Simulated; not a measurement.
**Grüneisen parameters and expansion of ZrB2 (P6/mmm)**

Wanted: mode Grüneisen parameters of ZrB2 and a free-energy fit over volumes.

Main program and level: unnamed code; DFT LDA, scalar-relativistic, plane waves, PAW; PAW set soft_1.

Most raw output is cut from this account.

## 1. Starting point

The structure is hexagonal, space group P6/mmm (No. 191). The conventional cell has a = 3.170 Å, b = 3.170 Å, c = 3.533 Å, α = 90.00°, β = 90.00°, γ = 120.00°. Nearest to Zr lie 12 B at 2.54 Å. B has 3 B at 1.83 Å and 6 Zr at 2.54 Å nearest. Farther neighbours are not listed.

## 2. A first coarse run

Before spending time, one coarse run tells the gap and the pressure of the starting cell.

Input file input.yaml:

```yaml
crystal:
  lattice:
    - [3.17, 0.0, 0.0]
    - [-1.585, 2.74530053, 0.0]
    - [0.0, 0.0, 3.533]
  atoms:
    - { symbol: Zr, position: [0.0, 0.0, 0.0] }
    - { symbol: B, position: [0.3333333333, 0.6666666667, 0.5] }
    - { symbol: B, position: [0.6666666667, 0.3333333333, 0.5] }
kpoints:
  mp_grid: { grid: [6, 6, 6] }
hamiltonian:
  xc: lda
  pseudopotentials: { kind: paw, paw: { folder: soft_1 }, xc_functional: pbe }
scf:
  occupations: { method: gaussian, width: 0.1 }
  lower_state_search: "off"
output:
  forces: true
  stress: true
  eigenvalues: true
```

On the command line:

```sh
$ dft run input.yaml --threads 18 --pin off --max-ram 92160MiB --backend cuda --events-out ev --progress --plain --runs-dir out --max-vram 78GiB
```

It took 1.2 s on 1 × NVIDIA GB200 with 18 threads of Arm Neoverse V2, shared host; peak memory 1.1 GiB.

This step gave:

```
pressure          : -8.539 GPa
volume per atom   : 10.25 Å³/atom
gap on the k-mesh : 0 eV
```

The start is under -8.5 GPa at this level and looks like a metal on this mesh.

## 3. A loose first relaxation

The start is far from rest, so a relaxation with loose thresholds first brings it near the minimum.

input.yaml, as its differences from that of step 2:

```diff
@@ -10,3 +10,3 @@
 kpoints:
-  mp_grid: { grid: [6, 6, 6] }
+  mp_grid: { grid: [9, 9, 6] }
 hamiltonian:
@@ -21 +21,6 @@
   eigenvalues: true
+relax:
+  adjacent_minimum: "off"
+  f_tol: 0.05
+  max_steps: 80
+  cell: { stress_tol: 0.5 }
```

Elapsed: 3.8 s, on 1 × NVIDIA GB200 with 18 threads; peak memory 1.1 GiB.

Step by step:

```
step  energy less that of the first step (eV)  largest force component (eV/Å)  pressure (GPa)  volume (Å³)
   1                                   0.0000                          0.0000           -8.70        30.75
   2                                  -0.0178                          0.0000            4.55        29.15
   3                                  -0.0303                          0.0000            0.14        29.66
   4                                  -0.0308                          0.0000           -0.15        29.68
  5*                                  -0.0302                          0.0000           -0.18        29.68
```

Relaxation steps marked * repeat the geometry before them on a plane-wave basis chosen anew for their cell, so energy and pressure can jump there.

The run keeps the 24 symmetry operations that it works with, so distortions that break them were not tested.

```
conventional cell, symmetrised  before  after  change
                         a (Å)   3.170  3.136  -1.1 %
                         b (Å)   3.170  3.136  -1.1 %
                         c (Å)   3.533  3.486  -1.3 %
              volume (Å³/atom)   10.25   9.89  -3.5 %
```

The relaxed structure:

```xyz
3
Lattice="3.1356 0.0000 0.0000 -1.5678 2.7155 0.0000 0.0000 0.0000 3.4863" Properties=species:S:1:pos:R:3 pbc="T T T"
Zr    0.0000    0.0000    0.0000
B     0.0000    1.8103    1.7431
B     1.5678    0.9052    1.7431
```

Numbers from this step:

```yaml
pressure: -0.1785 GPa
volume_per_atom: 9.895 Å³/atom
```

The relaxation ends with a pressure of -0.18 GPa.

## 4. Relaxation

Phonons are second derivatives about a minimum, so cell and atoms are relaxed first, inside the symmetry of the start.

input.yaml, the sections that differ from step 3:

```yaml
crystal:
  lattice:
    - [3.1355695476, 0.0, 0.0]
    - [-1.5677847738, 2.7154828835, 0.0]
    - [0.0, 0.0, 3.4862943957]
  atoms:
    - { symbol: Zr, position: [0.0, 0.0, 0.0] }
    - { symbol: B, position: [0.3333333333, 0.6666666667, 0.5] }
    - { symbol: B, position: [0.6666666667, 0.3333333333, 0.5] }
kpoints:
  mp_grid: { grid: [15, 15, 12] }
relax:
  adjacent_minimum: "off"
  f_tol: 0.005
  max_steps: 80
  cell: { stress_tol: 0.05 }
# hamiltonian, scf, output: as in step 3
```

The job ended after 5.2 s (1 × NVIDIA GB200 with 18 threads; peak memory 1.1 GiB; 23 s of CPU time).

Little changed from the start: no atom moved by 0.005 Å and no cell edge by 0.1 %.

Numbers from this step:

```yaml
pressure: -0.003726 GPa
volume_per_atom: 9.886 Å³/atom
```

## 5. Relaxing to small residual forces and stress

The relaxation is repeated with tighter thresholds on force and stress, since phonons are sensitive to what is left; a change of mesh or smearing in the input moves the cell too.

input.yaml, the sections that differ from step 4:

```yaml
crystal:
  lattice:
    - [3.13279833, 0.0, 0.0]
    - [-1.566399165, 2.7130829387, 0.0]
    - [0.0, 0.0, 3.4894802071]
  atoms:
    - { symbol: Zr, position: [0.0, 0.0, 0.0] }
    - { symbol: B, position: [0.3333333333, 0.6666666667, 0.5] }
    - { symbol: B, position: [0.6666666667, 0.3333333333, 0.5] }
scf:
  occupations: { method: methfessel_paxton, width: 0.2 }
  lower_state_search: "off"
relax:
  adjacent_minimum: "off"
  f_tol: 0.001
  max_steps: 60
  cell: { stress_tol: 0.01 }
# kpoints, hamiltonian, output: as in step 4
```

Elapsed: 3.4 s, on 1 × NVIDIA GB200 with 18 threads; peak memory 1.1 GiB.

Little changed from the start: no atom moved by 0.005 Å and no cell edge by 0.1 %.

Numbers from this step:

```yaml
pressure: -0.003787 GPa
```

The residual pressure is -0.0038 GPa, small enough for phonons.

## 6. Phonons, V/V0 1

Phonons at this volume give one point of F(V, T); meshes stay fixed along the series.

input.yaml, the sections that differ from step 5:

```yaml
crystal:
  lattice:
    - [3.1326848064, 0.0, 0.0]
    - [-1.5663424032, 2.7129846244, 0.0]
    - [0.0, 0.0, 3.4896798026]
  atoms:
    - { symbol: Zr, position: [0.0, 0.0, 0.0] }
    - { symbol: B, position: [0.3333333333, 0.6666666667, 0.5] }
    - { symbol: B, position: [0.6666666667, 0.3333333333, 0.5] }
output:
  eigenvalues: true
phonons:
  method: dfpt
  qmesh: [3, 3, 4]
  temperatures: { t_max: 1000, t_step: 50 }
  qpath:
    path:
      - [[0.0, 0.0, 0.0], [0.5, 0.0, 0.0], [0.33333333, 0.33333333, 0.0], [0.0, 0.0, 0.0], [0.0, 0.0, 0.5], [0.5, 0.0, 0.5], [0.33333333, 0.33333333, 0.5], [0.0, 0.0, 0.5]]
      - [[0.5, 0.0, 0.5], [0.5, 0.0, 0.0]]
      - [[0.33333333, 0.33333333, 0.0], [0.33333333, 0.33333333, 0.5]]
    npoints: 10
# kpoints, hamiltonian, scf: as in step 5
# relax: removed
```

Wall time 9.2 s (1 × NVIDIA GB200 with 18 threads); peak memory 1.7 GiB.

Numbers from this step:

```yaml
lowest_frequency_on_the_path: 0 cm⁻¹
zero_point_energy: 0.2772 eV/cell
point_group: 6/mmm
highest_frequency: 801.6 cm⁻¹
debye_temperature_from_the_second_moment: 999 K
```

No LO-TO term. Phonon branches along the path, in cm⁻¹:

```
    point  branch 1  branch 2  branch 3  branch 4  branch 5  branch 6  branch 7  branch 8  branch 9
        Γ         0         0         0       468       468       488       584       797       797
  halfway       175       176       238       488       509       555       573       759       799
        M       234       242       290       528       541       558       712       716       746
  halfway       247       248       285       545       558       567       684       721       749
        K       254       270       270       553       553       643       666       666       766
  halfway       195       197       252       506       515       571       572       759       789
        Γ         0         0         0       468       468       488       584       797       797
  halfway       148       148       186       447       447       506       618       801       801
        A       219       219       246       419       419       512       637       800       800
  halfway       233       235       238       478       535       544       628       768       787
        L       237       254       258       526       562       610       686       734       738
  halfway       240       258       261       566       568       604       681       711       744
        H       243       264       264       586       586       635       668       668       750
  halfway       233       240       243       503       541       563       624       763       778
        A       219       219       246       419       419       512       637       800       800
jump to L       237       254       258       526       562       610       686       734       738
  halfway       240       243       272       525       552       581       698       725       741
        M       234       242       290       528       541       558       712       716       746
jump to K       254       270       270       553       553       643       666       666       766
  halfway       244       267       267       565       565       638       668       668       755
        H       243       264       264       586       586       635       668       668       750
```

The phonon density of states has structure finer than the step of the table below, so its rows give means over 25 cm⁻¹, whole bins alone (the curve runs from 5 to 805 cm⁻¹). Peaks (cm⁻¹: height): 235.0: 0.0515, 545.0: 0.0330, 745.0: 0.0352, 795.0: 0.0272.

Tetrahedra on 24 24 20, mean over bins of 10 cm⁻¹. Phonon density of states against wavenumber; means over each step:

wavenumber (cm⁻¹), phonon density of states (1/cm⁻¹/cell) and a bar:
```
       25     0.0000 
       50     0.0002 
       75     0.0005 
      100     0.0011 #
      125     0.0019 #
      150     0.0032 ##
      175     0.0057 ####
      200     0.0112 ########
      225     0.0309 #####################
      250     0.0442 ##############################
      275     0.0199 #############
      300     0.0011 #
      325     0.0000 
      350     0.0000 
      375     0.0000 
      400     0.0000 
      425     0.0009 #
      450     0.0036 ##
      475     0.0082 ######
      500     0.0138 #########
      525     0.0258 ##################
      550     0.0315 #####################
      575     0.0254 #################
      600     0.0196 #############
      625     0.0133 #########
      650     0.0078 #####
      675     0.0089 ######
      700     0.0048 ###
      725     0.0130 #########
      750     0.0297 ####################
      775     0.0197 #############
```

Harmonic. Thermo, by row:

```
T (K)  F_vib (meV/atom)  S (J/mol-atom/K)  C_V (J/mol-atom/K)
    0             92.41                 0                   0
   50             92.39             0.159               0.619
  100             92.01             1.512               3.829
  150             90.68             3.721               7.303
  200              88.1             6.285               10.63
  250             84.15             8.975               13.48
  300              78.8             11.64               15.76
  350              72.1             14.21               17.52
  400              64.1             16.64               18.87
  450             54.87             18.93               19.91
  500              44.5             21.07               20.72
  550             33.06             23.07               21.36
  600             20.61             24.95               21.86
  650              7.22             26.72               22.28
  700             -7.07             28.39               22.61
  750            -22.19             29.95               22.89
  800             -38.1             31.44               23.12
  850            -54.76             32.85               23.32
  900            -72.13             34.19               23.48
  950            -90.18             35.46               23.63
 1000            -108.9             36.67               23.75
```

Phonopy on the run's constants, 21x21x17 mesh, Gaussian sigma 6.0 cm⁻¹. The modes by wavenumber; read off at these points; values in 1/cm⁻¹/cell:

```
wavenumber (cm⁻¹)        B       Zr
              0.0   8.9e-6   2.0e-5
             25.0   5.8e-6   1.2e-5
             50.0   5.0e-5   2.0e-4
             75.0   1.3e-4   6.0e-4
            100.0   1.8e-4   9.2e-4
            125.0   2.7e-4  0.00155
            150.0   4.1e-4  0.00286
            175.0   5.6e-4  0.00511
            200.0   7.0e-4   0.0100
            225.0   8.3e-4   0.0276
            240.0   7.6e-4   0.0525
            250.0   4.4e-4   0.0437
            275.0   2.2e-4   0.0193
            300.0        0   3.1e-4
            325.0        0        0
            350.0        0        0
            375.0        0        0
            400.0        0        0
            425.0   8.3e-4   1.8e-5
            450.0  0.00314   2.2e-4
            475.0  0.00762   7.4e-4
            500.0   0.0125   8.9e-4
            525.0   0.0255   8.5e-4
            550.0   0.0309   6.1e-4
            559.1   0.0316   4.9e-4
            575.0   0.0255   1.4e-4
            600.0   0.0201   5.3e-5
            625.0   0.0138   4.0e-5
            650.0  0.00715   5.0e-5
            675.0  0.00912   6.0e-5
            700.0  0.00408   1.5e-5
            725.0   0.0122   3.4e-5
            750.0   0.0346   1.2e-4
            775.0   0.0181   2.0e-5
            793.1   0.0218   2.0e-5
            800.0   0.0169   1.0e-5
            825.0        0        0
```

No LO-TO term. Modes at Γ, with each element's share of the kinetic energy:

```
mode  frequency (cm⁻¹)  symmetry  Zr %  B %
   1               0.0         -    81   19
   2               0.0         -    81   19
   3               0.0         -    81   19
   4             467.7       E1u    19   81
   5             467.7       E1u    19   81
   6             487.9       A2u    19   81
   7             583.7       B1g     0  100
   8             796.6       E2g     0  100
   9             796.6       E2g     0  100
```

Displacements in mode 4 (467.7 cm⁻¹), the largest set to 1:
```
Zr1  0.00 -0.24  0.00
B2   0.00  1.00  0.00
B3   0.00  1.00  0.00
```

Displacements in mode 8 (796.6 cm⁻¹), the largest set to 1:
```
Zr1  0.00  0.00  0.00
B2  -0.81  1.00  0.00
B3   0.81 -1.00  0.00
```

No mode is imaginary beyond numerical noise at the solved wavevectors.

## 7. A cell at another volume, V/V0 1.015

Each volume of the series is relaxed in shape and positions, since modes respond to internal strain as well.

The cell differs from the one that the last finished run ended in (a 3.133 → 3.148 Å, b 3.133 → 3.148 Å, c 3.490 → 3.507 Å).

input.yaml, the sections that differ from step 6:

```yaml
crystal:
  lattice:
    - [3.1482705595, 0.0, 0.0]
    - [-1.5741352797, 2.7264822825, 0.0]
    - [0.0, 0.0, 3.5070416794]
  atoms:
    - { symbol: Zr, position: [0.0, 0.0, 0.0] }
    - { symbol: B, position: [0.3333333333, 0.6666666667, 0.5] }
    - { symbol: B, position: [0.6666666667, 0.3333333333, 0.5] }
output:
  forces: true
  stress: true
  eigenvalues: true
relax:
  adjacent_minimum: "off"
  f_tol: 0.001
  max_steps: 60
  cell: { stress_tol: 0.01, fix: [volume] }
# kpoints, hamiltonian, scf: as in step 6
# phonons: removed
```

Elapsed: 4.3 s, on 1 × NVIDIA GB200 with 18 threads; peak memory 1.1 GiB.

Little changed from the start: no atom moved by 0.005 Å and no cell edge by 0.1 %.

## 8. Phonons, V/V0 1.015

input.yaml, the sections that differ from step 7:

```yaml
crystal:
  lattice:
    - [3.1474130609, 0.0, 0.0]
    - [-1.5737065304, 2.725739667, 0.0]
    - [0.0, 0.0, 3.5089528953]
  atoms:
    - { symbol: Zr, position: [0.0, 0.0, 0.0] }
    - { symbol: B, position: [0.3333333333, 0.6666666667, 0.5] }
    - { symbol: B, position: [0.6666666667, 0.3333333333, 0.5] }
output:
  eigenvalues: true
phonons:
  method: dfpt
  qmesh: [3, 3, 4]
  temperatures: { t_max: 1000, t_step: 50 }
  qpath:
    path:
      - [[0.0, 0.0, 0.0], [0.5, 0.0, 0.0], [0.33333333, 0.33333333, 0.0], [0.0, 0.0, 0.0], [0.0, 0.0, 0.5], [0.5, 0.0, 0.5], [0.33333333, 0.33333333, 0.5], [0.0, 0.0, 0.5]]
      - [[0.5, 0.0, 0.5], [0.5, 0.0, 0.0]]
      - [[0.33333333, 0.33333333, 0.0], [0.33333333, 0.33333333, 0.5]]
    npoints: 10
# kpoints, hamiltonian, scf: as in step 7
# relax: removed
```

It took 9.2 s on 1 × NVIDIA GB200 with 18 threads; peak memory 1.8 GiB.

No LO-TO term. The phonon branches at the labelled points (cm⁻¹):

```
    point  branch 1  branch 2  branch 3  branch 4  branch 5  branch 6  branch 7  branch 8  branch 9
        Γ         0         0         0       458       458       474       574       780       780
  halfway       172       172       233       480       497       544       564       742       784
        M       229       236       284       521       530       548       692       700       736
  halfway       242       242       279       534       548       559       669       710       730
        K       248       265       265       543       543       636       653       653       746
  halfway       191       193       247       497       503       561       562       741       774
        Γ         0         0         0       458       458       474       574       780       780
  halfway       145       145       181       438       438       493       609       784       784
        A       214       214       240       411       411       500       628       783       783
  halfway       227       231       233       470       524       533       619       751       772
        L       231       249       254       519       551       601       670       719       724
  halfway       234       253       257       558       558       594       665       701       726
        H       237       259       259       576       576       629       654       654       731
  halfway       227       236       238       494       530       553       615       746       763
        A       214       214       240       411       411       500       628       783       783
jump to L       231       249       254       519       551       601       670       719       724
  halfway       235       238       267       518       541       572       682       706       731
        M       229       236       284       521       530       548       692       700       736
jump to K       248       265       265       543       543       636       653       653       746
  halfway       238       262       262       555       555       631       654       654       736
        H       237       259       259       576       576       629       654       654       731
```

No mode is imaginary beyond numerical noise at the solved wavevectors. The highest zone-centre mode (no LO–TO term) moved by -2.1 % for a volume change of +1.5 %.

## 9. Relaxing at fixed volume, V/V0 0.985

The volume is fixed at the new value while shape and atoms relax, so that only the volume differs between members of the series.

The cell differs from the one that the last finished run ended in (a 3.147 → 3.117 Å, b 3.147 → 3.117 Å, c 3.509 → 3.472 Å).

input.yaml, the sections that differ from step 8:

```yaml
crystal:
  lattice:
    - [3.116942406, 0.0, 0.0]
    - [-1.558471203, 2.6993513057, 0.0]
    - [0.0, 0.0, 3.4721434272]
  atoms:
    - { symbol: Zr, position: [0.0, 0.0, 0.0] }
    - { symbol: B, position: [0.3333333333, 0.6666666667, 0.5] }
    - { symbol: B, position: [0.6666666667, 0.3333333333, 0.5] }
output:
  forces: true
  stress: true
  eigenvalues: true
relax:
  adjacent_minimum: "off"
  f_tol: 0.001
  max_steps: 60
  cell: { stress_tol: 0.01, fix: [volume] }
# kpoints, hamiltonian, scf: as in step 8
# phonons: removed
```

It took 5.3 s on 1 × NVIDIA GB200 with 18 threads; peak memory 1 GiB; 25 s of CPU time.

Little changed from the start: no atom moved by 0.005 Å and no cell edge by 0.1 %.

(Part 1 of 3 ends here.)

[Logs are printed without paths, hosts, clocks, repeated set-up lines and the standing remarks that a program may print on its own settings, such as how far it seeks lower states.]

[Hosts, paths, dates, database ids (printed as entryN), source tags and the programs' standing remarks are cut or masked in the printed files.]

[A step with changed settings may run another functional than the one named; its input shows which.]

[Of the runs on displaced cells, only some may be shown.]
